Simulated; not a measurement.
# Metal on semiconductor: SiC/GaN/Hf, part 2 of 3

Is SiC/GaN/Hf a contact for electrons or for holes? The semiconductor is SiC zinc blende(111), undoped, with its far face capped by hydrogen, and the metal is Hf hcp(0001), with GaN zinc blende(111) between them (whole bilayers). After relaxation the nearest pair at the metal is Hf–Ga at 3.10 Å, at a slant. The common net has a side of 3.097 Å, which strains the semiconductor by +0.0 %, the layer between by -3.7 % and the metal by -3.2 %, against typed lattice constants near PBE's. The first steps treat the bulk crystals alone.

PBE DFT, plane waves, PAW files (the session's first sound run).

So far. Step 4 (Relaxing the interfaces): The largest force component on a free atom ends at 0.021 eV/Å. At one or more of this run's solves the program warned of density in the dipole ramp over its bound, where dipole, forces and levels can be off. Step 5 (T(E) from the semiconductor into the metal, atomic …): The semiconductor's channels close between -1.40 and +0.05 eV.

## 6. The contact's transmission, atomic planes in the barrier 6, gap between the electrodes 10.53 Å

System of this step: SiC/GaN/Hf. The cell holds 39 atoms: 10 C, 10 Si, 3 N, 3 Ga, 12 Hf and 1 H. Cell: a = 3.097 Å, b = 3.097 Å, c = 91.537 Å, α = 90.0°, β = 90.0°, γ = 120.0°. Regions: left electrode, 20 atoms (10 C and 10 Si); barrier, 6 atoms (3 N and 3 Ga); right electrode, 12 atoms (12 Hf). Vacuum lies along c.

A thicker layer between them.

Contents of input.yaml:

```yaml
crystal:
  lattice:
    - [3.097, 0.0, 0.0]
    - [-1.5485, 2.6820806755, 0.0]
    - [0.0, 0.0, 91.5369008734]
  atoms:
    - { symbol: C, position: [0.66666667, 0.33333333, 0.1649607957] }
    - { symbol: Si, position: [0.0, 0.0, 0.1718663095] }
    - { symbol: C, position: [0.0, 0.0, 0.1925854192] }
    - { symbol: Si, position: [0.33333333, 0.66666667, 0.1994909331] }
    - { symbol: C, position: [0.33333333, 0.66666667, 0.2202100428] }
    - { symbol: Si, position: [0.66666667, 0.33333333, 0.2271155567] }
    - { symbol: C, position: [0.66666667, 0.33333333, 0.2478346664] }
    - { symbol: Si, position: [0.0, 0.0, 0.2547401802] }
    - { symbol: C, position: [0.0, 0.0, 0.27545929] }
    - { symbol: Si, position: [0.33333333, 0.66666667, 0.2823648038] }
    - { symbol: C, position: [0.33333333, 0.66666667, 0.3030839136] }
    - { symbol: Si, position: [0.66666667, 0.33333333, 0.3099894274] }
    - { symbol: C, position: [0.66666667, 0.33333333, 0.3307085372] }
    - { symbol: Si, position: [0.0, 0.0, 0.337614051] }
    - { symbol: C, position: [0.0, 0.0, 0.3583331608] }
    - { symbol: Si, position: [0.33333333, 0.66666667, 0.3652386746] }
    - { symbol: C, position: [0.33333333, 0.66666667, 0.3859577843] }
    - { symbol: Si, position: [0.66666667, 0.33333333, 0.3928632982] }
    - { symbol: C, position: [0.66666667, 0.33333333, 0.4137043196] }
    - { symbol: Si, position: [0.0, 0.0, 0.4202989331] }
    - { symbol: "N", position: [0.0, 0.0, 0.4397535498] }
    - { symbol: Ga, position: [0.33333333, 0.66666667, 0.4483718662] }
    - { symbol: "N", position: [0.33333333, 0.66666667, 0.4690769109] }
    - { symbol: Ga, position: [0.66666667, 0.33333333, 0.4776294399] }
    - { symbol: "N", position: [0.66666667, 0.33333333, 0.4984259547] }
    - { symbol: Ga, position: [0.0, 0.0, 0.5076323508] }
    - { symbol: Hf, position: [0.33333333, 0.66666667, 0.5353375589] }
    - { symbol: Hf, position: [0.0, 0.0, 0.5628035162] }
    - { symbol: Hf, position: [0.33333333, 0.66666667, 0.5914765432] }
    - { symbol: Hf, position: [0.0, 0.0, 0.6198742846] }
    - { symbol: Hf, position: [0.33333333, 0.66666667, 0.6482720261] }
    - { symbol: Hf, position: [0.0, 0.0, 0.6766697675] }
    - { symbol: Hf, position: [0.33333333, 0.66666667, 0.7050675089] }
    - { symbol: Hf, position: [0.0, 0.0, 0.7334652503] }
    - { symbol: Hf, position: [0.33333333, 0.66666667, 0.7618629917] }
    - { symbol: Hf, position: [0.0, 0.0, 0.7902607331] }
    - { symbol: Hf, position: [0.33333333, 0.66666667, 0.8186584745] }
    - { symbol: Hf, position: [0.0, 0.0, 0.8470562159] }
    - { symbol: H, position: [0.66666667, 0.33333333, 0.1529437841] }
kpoints:
  mp_grid: { grid: [12, 12, 1] }
scf:
  occupations: { method: fermi_dirac, width: 0.1 }
  max_iter: 150
hamiltonian:
  xc: pbe
efield:
  axis: 3
  dipole_correction: true
output:
  transmission:
    kmesh: [18, 18]
    e_range: [-2.5, 2.5]
    de: 0.05
    leads: [[8, 10], [32, 34]]
  dos: { projected: true, e_range: [-6, 5], de: 0.05 }
  write_potential: true
  write_density: true
  volumetric_format: npy
```

Run with:

```console
> dft run input.yaml --threads 4 --pin off --max-ram 12288MiB --backend cpu --events-out ev --progress --plain --runs-dir out
```

Wall time 10 min (4 threads of Arm Neoverse V1, shared host); peak memory 6.6 GiB; 40 min of CPU time.

Numbers from this step:

```yaml
free_energy: -210046.1490 eV
fermi_energy: 10.03 eV
channels_of_the_lower_lead: 0.009259
potential_step_in_the_lower_lead: 47.2 meV
potential_step_in_the_upper_lead: 32.8 meV
work_function_upper_face: 4.434 eV
work_function_lower_face: 2.867 eV
dipole_moment: -0.07194 e·Å
dipole_field: -0.01712 V/Å
```

One spin. Table of transmission, zone mean by energy, zero at the Fermi level:

energy (eV), transmission, zone mean and a bar:
```
   -2.400     0.0066 ##
   -2.200     0.0015 #
   -2.000     0.0004 
   -1.800     0.0000 
   -1.600     0.0000 
   -1.400     0.0000 
   -1.200     0.0000 
   -1.000     0.0000 
   -0.800     0.0000 
   -0.600     0.0000 
   -0.400     0.0000 
   -0.200     0.0000 
    0.000     0.0000 
    0.200     0.0000 
    0.400     0.0000 
    0.600     0.0000 
    0.800     0.0052 ##
    1.000     0.0103 ###
    1.200     0.0065 ##
    1.400     0.0302 ##########
    1.500     0.0910 ##############################
    1.600     0.0854 ############################
    1.800     0.0697 #######################
    2.000     0.0836 ############################
    2.050     0.0906 ##############################
    2.200     0.0821 ###########################
    2.400     0.0513 #################
```

One spin. Table of open channels, zone mean by energy, zero at the Fermi level:

```csv
energy (eV),lower lead,upper lead
-2.400,1.05,0.593
-2.200,0.75,0.639
-2.000,0.583,0.552
-1.800,0.398,0.552
-1.600,0.213,0.528
-1.400,0.0463,0.719
-1.200,0,1.12
-1.000,0,1.25
-0.800,0,1.19
-0.600,0,1.01
-0.400,0,0.426
-0.200,0,0.451
0.000,0.00926,0.630
0.200,0.0278,1.06
0.400,0.0648,1.26
0.600,0.120,1.26
0.800,0.176,1.12
1.000,0.213,1.06
1.200,0.306,0.75
1.400,0.343,0.765
1.600,0.398,0.886
1.800,0.528,0.923
2.000,0.602,0.948
2.200,0.639,1.16
2.400,0.713,1.16
```

Projected DOS an atom over height of the atomic layer and energy from the Fermi level. Layers: H C Si C Si C Si C Si C Si C Si C Si C Si C Si C Si N Ga N Ga N Ga Hf Hf Hf Hf Hf Hf Hf Hf Hf Hf Hf Hf; projections on atoms miss part of the total, and the computed bands can run out at the top of the range; a column is the mean of 3 neighbouring layers, the last of those left over.

Ten even steps from '_' (0.00 states/eV) to '@' (1.55 states/eV), each cell a mean:
```
______________....--------
....::..::..::..::========
..::::..::..::....==----++
........::::::::..======++
..______......::__--====++
____..__..__....__++++++**
____________..__..%%******
__________________**####**
__________________@@@@@@@@
__________________%%%%@@@@
__________________==----**
__________________%%@@@@%%
________________::########
........________::++======
..::..::....__..::==++++++
::==::--::--..::::++====++
::--::--::==::--::========
::==::--::--::==----------
::==--==------==::........
..--::--::--::==::........
::::::::::--::==..________
::::::::::::::::..________
```
Columns: height of the atomic layer (Å) from 14.9 to 74.9 (not evenly spaced); rows upwards: energy from the Fermi level (eV) from -6 to 5.

The semiconductor's channels close between -1.40 and +0.00 eV. In the worse lead the potential repeats within 47 meV, which the program flags as too much for a lead, so a field runs through the lead, as a polar stacking gives, or the lead is short.

## 7. T(E) from the semiconductor into the metal, atomic planes in the barrier 8, gap between the electrodes 13.22 Å

System of this step: SiC/GaN/Hf. The cell holds 41 atoms: 10 C, 10 Si, 4 N, 4 Ga, 12 Hf and 1 H. Its edges and angles: a = 3.097 Å, b = 3.097 Å, c = 94.223 Å, α = 90.0°, β = 90.0°, γ = 120.0°. Regions: left electrode, 20 atoms (10 C and 10 Si); barrier, 8 atoms (4 N and 4 Ga); right electrode, 12 atoms (12 Hf). Vacuum lies along c.

Contents of input.yaml:

```yaml
crystal:
  lattice:
    - [3.097, 0.0, 0.0]
    - [-1.5485, 2.6820806755, 0.0]
    - [0.0, 0.0, 94.2234213921]
  atoms:
    - { symbol: C, position: [0.66666667, 0.33333333, 0.1602573944] }
    - { symbol: Si, position: [0.0, 0.0, 0.1669660165] }
    - { symbol: C, position: [0.0, 0.0, 0.1870943781] }
    - { symbol: Si, position: [0.33333333, 0.66666667, 0.1938030003] }
    - { symbol: C, position: [0.33333333, 0.66666667, 0.2139313619] }
    - { symbol: Si, position: [0.66666667, 0.33333333, 0.2206399841] }
    - { symbol: C, position: [0.66666667, 0.33333333, 0.2407683457] }
    - { symbol: Si, position: [0.0, 0.0, 0.2474769679] }
    - { symbol: C, position: [0.0, 0.0, 0.2676053294] }
    - { symbol: Si, position: [0.33333333, 0.66666667, 0.2743139516] }
    - { symbol: C, position: [0.33333333, 0.66666667, 0.2944423132] }
    - { symbol: Si, position: [0.66666667, 0.33333333, 0.3011509354] }
    - { symbol: C, position: [0.66666667, 0.33333333, 0.321279297] }
    - { symbol: Si, position: [0.0, 0.0, 0.3279879192] }
    - { symbol: C, position: [0.0, 0.0, 0.3481162808] }
    - { symbol: Si, position: [0.33333333, 0.66666667, 0.3548249029] }
    - { symbol: C, position: [0.33333333, 0.66666667, 0.3749532645] }
    - { symbol: Si, position: [0.66666667, 0.33333333, 0.3816618867] }
    - { symbol: C, position: [0.66666667, 0.33333333, 0.401908684] }
    - { symbol: Si, position: [0.0, 0.0, 0.4083152703] }
    - { symbol: "N", position: [0.0, 0.0, 0.4272151924] }
    - { symbol: Ga, position: [0.33333333, 0.66666667, 0.4355877813] }
    - { symbol: "N", position: [0.33333333, 0.66666667, 0.4557024788] }
    - { symbol: Ga, position: [0.66666667, 0.33333333, 0.4640111561] }
    - { symbol: "N", position: [0.66666667, 0.33333333, 0.4842147158] }
    - { symbol: Ga, position: [0.0, 0.0, 0.492523393] }
    - { symbol: "N", position: [0.0, 0.0, 0.5127269527] }
    - { symbol: Ga, position: [0.33333333, 0.66666667, 0.5216708538] }
    - { symbol: Hf, position: [0.66666667, 0.33333333, 0.5485861245] }
    - { symbol: Hf, position: [0.33333333, 0.66666667, 0.5752689659] }
    - { symbol: Hf, position: [0.66666667, 0.33333333, 0.6031244608] }
    - { symbol: Hf, position: [0.33333333, 0.66666667, 0.6307125191] }
    - { symbol: Hf, position: [0.66666667, 0.33333333, 0.6583005774] }
    - { symbol: Hf, position: [0.33333333, 0.66666667, 0.6858886357] }
    - { symbol: Hf, position: [0.66666667, 0.33333333, 0.713476694] }
    - { symbol: Hf, position: [0.33333333, 0.66666667, 0.7410647522] }
    - { symbol: Hf, position: [0.66666667, 0.33333333, 0.7686528105] }
    - { symbol: Hf, position: [0.33333333, 0.66666667, 0.7962408688] }
    - { symbol: Hf, position: [0.66666667, 0.33333333, 0.8238289271] }
    - { symbol: Hf, position: [0.33333333, 0.66666667, 0.8514169854] }
    - { symbol: H, position: [0.66666667, 0.33333333, 0.1485830146] }
kpoints:
  mp_grid: { grid: [12, 12, 1] }
scf:
  occupations: { method: fermi_dirac, width: 0.1 }
  max_iter: 150
hamiltonian:
  xc: pbe
efield:
  axis: 3
  dipole_correction: true
output:
  transmission:
    kmesh: [18, 18]
    e_range: [-2.5, 2.5]
    de: 0.05
    leads: [[8, 10], [34, 36]]
  dos: { projected: true, e_range: [-6, 5], de: 0.05 }
  write_potential: true
  write_density: true
  volumetric_format: npy
```

The job ended after 14 min (4 threads; peak memory 7 GiB).

One spin. Transmission, zone mean against energy, zero at the Fermi level:

energy (eV), transmission, zone mean and a bar:
```
   -2.400     0.0022 #
   -2.200     0.0009 
   -2.000     0.0001 
   -1.800     0.0000 
   -1.600     0.0000 
   -1.400     0.0000 
   -1.200     0.0000 
   -1.000     0.0000 
   -0.800     0.0000 
   -0.600     0.0000 
   -0.400     0.0000 
   -0.200     0.0000 
    0.000     0.0000 
    0.200     0.0000 
    0.400     0.0000 
    0.600     0.0000 
    0.800     0.0018 #
    1.000     0.0035 #
    1.200     0.0033 #
    1.400     0.0118 ####
    1.600     0.0686 ##########################
    1.800     0.0416 ###############
    2.000     0.0536 ####################
    2.200     0.0740 ############################
    2.250     0.0806 ##############################
    2.400     0.0720 ###########################
```

The semiconductor's channels close between -1.40 and +0.00 eV. In the worse lead the potential repeats within 48 meV, which the program flags as too much for a lead, so a field runs through the lead, as a polar stacking gives, or the lead is short.

## 8. The series together

Times are for 4 threads of Arm Neoverse V1, shared host. The series side by side:

```csv
no.,gap between the electrodes (Å),potential step in the lower lead (meV),time,memory (GiB)
1,7.84,42,9.2 min,6.2
2,10.53,47.2,10 min,6.6
3,13.22,47.6,14 min,7.0
```

The runs together. Transmission, zone mean against energy, zero at the Fermi level:

```csv
energy (eV),7.84,10.53,13.22
-2.400,0.0364,0.00657,0.00224
-2.200,0.0105,0.00152,9.1e-4
-2.000,0.00245,3.7e-4,1.1e-4
-1.800,1.2e-4,2.0e-5,5.7e-6
-1.600,0,0,0
-1.400,0,0,0
-1.200,0,0,0
-1.000,0,0,0
-0.800,0,0,0
-0.600,0,0,0
-0.400,0,0,0
-0.200,0,0,0
0.000,0,0,0
0.200,0,0,0
0.400,0,0,0
0.600,0,0,0
0.800,0.0204,0.00516,0.00177
1.000,0.0332,0.0103,0.00351
1.200,0.0158,0.00645,0.00326
1.400,0.0743,0.0302,0.0118
1.500,0.112,0.0910,0.0497
1.600,0.117,0.0854,0.0686
1.800,0.158,0.0697,0.0416
2.000,0.168,0.0836,0.0536
2.050,0.157,0.0906,0.0613
2.200,0.120,0.0821,0.0740
2.250,0.101,0.0596,0.0806
2.400,0.0643,0.0513,0.0720
```

(Part 2 of 3 ends here.)

[Logs are printed without paths, hosts, clocks, repeated set-up lines and the standing remarks that a program may print on its own settings, such as how far it seeks lower states.]

[Hosts, paths, dates, database ids (printed as entryN), source tags and the programs' standing remarks are cut or masked in the printed files.]
